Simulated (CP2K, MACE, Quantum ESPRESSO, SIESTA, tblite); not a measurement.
# WSe2 on Ti(0001) (57 atoms): one interaction energy, many methods

Aim: the interaction energy between the parts of WSe2 on Ti(0001) (57 atoms) at a plane-wave level, and what other programs and methods make of it.

The results are calculated values.

**1. The structure**

The cell holds 57 atoms (36 Ti, 7 W and 14 Se), with edges of 8.78, 8.78 and 27.68 Å. Recipe: 1 layer(s) of WSe2 at its own lattice constant on a slab of Ti(0001) strained in the plane by up to 0.1 % to a common cell of 67 Å^2; gaps of 2.35 Å as starting values, 15 Å of vacuum, lowest layers held; not relaxed, displaced by a Gaussian of 0.01 Å. Lattice constants are starting values near those of PBE. Regions: Ti(0001), 36 atoms; WSe2, 21 atoms.

**2. The reference input**

Quantum ESPRESSO 7.5: Kohn-Sham DFT, PBE+D3(BJ), SSSP efficiency 1.3.0 pseudopotentials, plane waves. Its input, pw.in, for the unchanged cell:

```
&control
  calculation = 'scf'
  pseudo_dir = './pseudo'
  outdir = './tmp'
  disk_io = 'none'
  tprnfor = .true.
/
&system
  ibrav = 0
  nat = 57
  ntyp = 3
  ecutwfc = 60
  ecutrho = 480
  nosym = .true.
  occupations = 'smearing'
  smearing = 'fd'
  degauss = 0.003675
  vdw_corr = 'dft-d3'
  dftd3_version = 4
  dftd3_threebody = .false.
/
&electrons
  conv_thr = 2.9e-07
  electron_maxstep = 100
  mixing_beta = 0.2
  mixing_mode = 'local-TF'
  diagonalization = 'david'
/
ATOMIC_SPECIES
Ti 47.867 Ti.upf
W 183.840 W.upf
Se 78.971 Se.upf
CELL_PARAMETERS angstrom
8.78389 0.00000 0.00000
-4.39195 7.60708 0.00000
0.00000 0.00000 27.68500
ATOMIC_POSITIONS crystal
Ti 0.11256 0.22142 0.27071
Ti 0.99935 0.00114 0.35405
Ti 0.11260 0.22122 0.43898
Ti 0.00068 0.00192 0.52210
[... 51 atom lines left out ...]
Se 0.80997 0.04892 0.72917
Se 0.81077 0.04513 0.60750
K_POINTS gamma
```

```console
$ OMP_NUM_THREADS=1 mpirun -np 4 pw.x -in pw.in > output.txt
```

Elapsed: 38 min, on 4 MPI ranks of Arm Neoverse V1, shared host; peak memory 8.5 GiB.

It converged with an r.m.s. force component of 0.43 eV/Å.

**3. Levels of theory**

Every level solves the same cells as single points, and levels with atom-centred bases add cells with ghost atoms. CPU time is summed over a level's finished runs, on a host shared with the other runs, so it is rough; the force column is the median over cells of the r.m.s. difference of force components from the reference.

```
                       level                      basis or training data  k-points  runs finished  CPU time  peak memory (GiB)  force difference (meV/Å)
              QE, PBE+D3(BJ)     plane waves, SSSP efficiency, 60/480 Ry         Γ         3 of 3     3.4 h                8.5                 reference
CP2K double zeta, PBE+D3(BJ)  DZVP-MOLOPT-SR, GTH-PBE potentials, 800 Ry         Γ         5 of 5         -                  -                        23
       CP2K double zeta, PBE  DZVP-MOLOPT-SR, GTH-PBE potentials, 800 Ry         Γ         5 of 5         -                  -                        75
    CP2K double zeta, PBEsol  DZVP-MOLOPT-SR, GTH-PBE potentials, 800 Ry         Γ         5 of 5         -                  -                        24
             tblite GFN1-xTB  tight binding with its own dispersion term         Γ         3 of 3         -                  -                       358
           MACE MP-0b2 small          trained on PBE(+U) plane-wave data         -         3 of 3         -                  -                       153
          MACE MP-0b3 medium          trained on PBE(+U) plane-wave data         -         3 of 3         -                  -                       202
```

The reference's own r.m.s. force component runs from 176 to 427 meV/Å over these cells.

**4. Interaction energy**

Whole cell less its two parts, each frozen at its place in the whole and solved in the same cell at the same level, so that each level's energy zero cancels. The face is 66.82 Å²; the nearest atoms of the two parts stand 2.36 Å apart. Counterpoise: each part solved again with the other's basis functions left in place, without its atoms.

```
                       level  interaction (eV)  per area (meV/Å²)  with counterpoise (meV/Å²)  pairwise dispersion term (meV/Å²)  the rest (meV/Å²)  net force on the upper part, outwards (eV/Å)
              QE, PBE+D3(BJ)            -8.898             -133.2                           -                              -69.1              -64.1                                          1.35
CP2K double zeta, PBE+D3(BJ)            -8.731             -130.7                      -127.2                              -68.7              -62.0                                          1.69
       CP2K double zeta, PBE            -4.144              -62.0                       -58.6                                  -                  -                                          3.75
    CP2K double zeta, PBEsol            -5.860              -87.7                       -84.4                                  -                  -                                          2.37
             tblite GFN1-xTB            -3.404              -50.9                           -                                  -                  -                                          2.53
           MACE MP-0b2 small            -5.863              -87.7                           -                                  -                  -                                          2.70
          MACE MP-0b3 medium            -1.458              -21.8                           -                                  -                  -                                          4.51
```

The rest is the uncorrected interaction less the dispersion term. Worked for the reference: -81896.9637 eV for the whole, less -58406.3777 and -23481.6876 eV for the parts, leaves -8.8984 eV; over 66.82 Å² that is -133.2 meV/Å², or -2.13 J/m².

**5. What came out**

With plane waves (PBE+D3(BJ)) the parts bind by 133.2 meV/Å² at this geometry: the dispersion term gives -69.1 and the rest -64.1 meV/Å². The reference's net force on the upper part is 1.3 eV/Å away from the lower one, so its minimum lies at another spacing. CP2K double zeta, PBE+D3(BJ) gives -130.7 meV/Å²; counterpoise takes 3.4 off the binding and leaves -127.2, farther from the reference.

CP2K double zeta, PBE+D3(BJ) shares the reference's dispersion term within 1 meV/Å², so agreement with it tests only the rest. Other functionals: CP2K double zeta, PBE -62.0 (-58.6 with counterpoise) and CP2K double zeta, PBEsol -87.7 (-84.4 with counterpoise) meV/Å², to be set against -130.7 (-127.2 with counterpoise) for PBE+D3(BJ) in the same program and basis. The learned potentials give -87.7 (MACE MP-0b2 small) and -21.8 (MACE MP-0b3 medium) meV/Å². They carry no dispersion term, so the fair yardstick is the reference without it, -64.1 meV/Å². MACE MP-0b2 small and MACE MP-0b3 medium lie over 10 meV/Å² from it. tblite GFN1-xTB gives -50.9 meV/Å², 0.38 times the reference.

Caveats: The parts are frozen, so their deformation isn't counted. Without counterpoise, atom-centred bases tend to overbind, since each part borrows the other's functions; counterpoise can overcorrect a small basis. The parts also feel their periodic images across the vacuum, and no dipole correction is made. No level relaxed the geometry, so these aren't equilibrium binding energies. The reference has no spin polarisation, so moments on Ti can't form in it, and no Hubbard term. The reference samples only Γ, in a cell whose shortest periodic width is 8 Å. Spin–orbit coupling is left out, which matters for the levels of the heavy elements. The reference isn't exact: its cutoffs and mesh weren't converged further here. The learned potentials mimic data converged in k, so the sampling error of the reference's coarse mesh counts against them here, while programs on the same mesh share it. CP2K warns in some runs that its smearing reaches the highest orbitals computed, so too few empty orbitals were added. Where levels are smeared, the DFT runs use Fermi–Dirac occupations at 580 K (0.05 eV), and energies are free energies.

[Logs are printed without paths, hosts, clocks, repeated set-up lines and the standing remarks that a program may print on its own settings, such as how far it seeks lower states.]

[Hosts, paths, dates, database ids (printed as entryN), source tags and the programs' standing remarks are cut or masked in the printed files.]
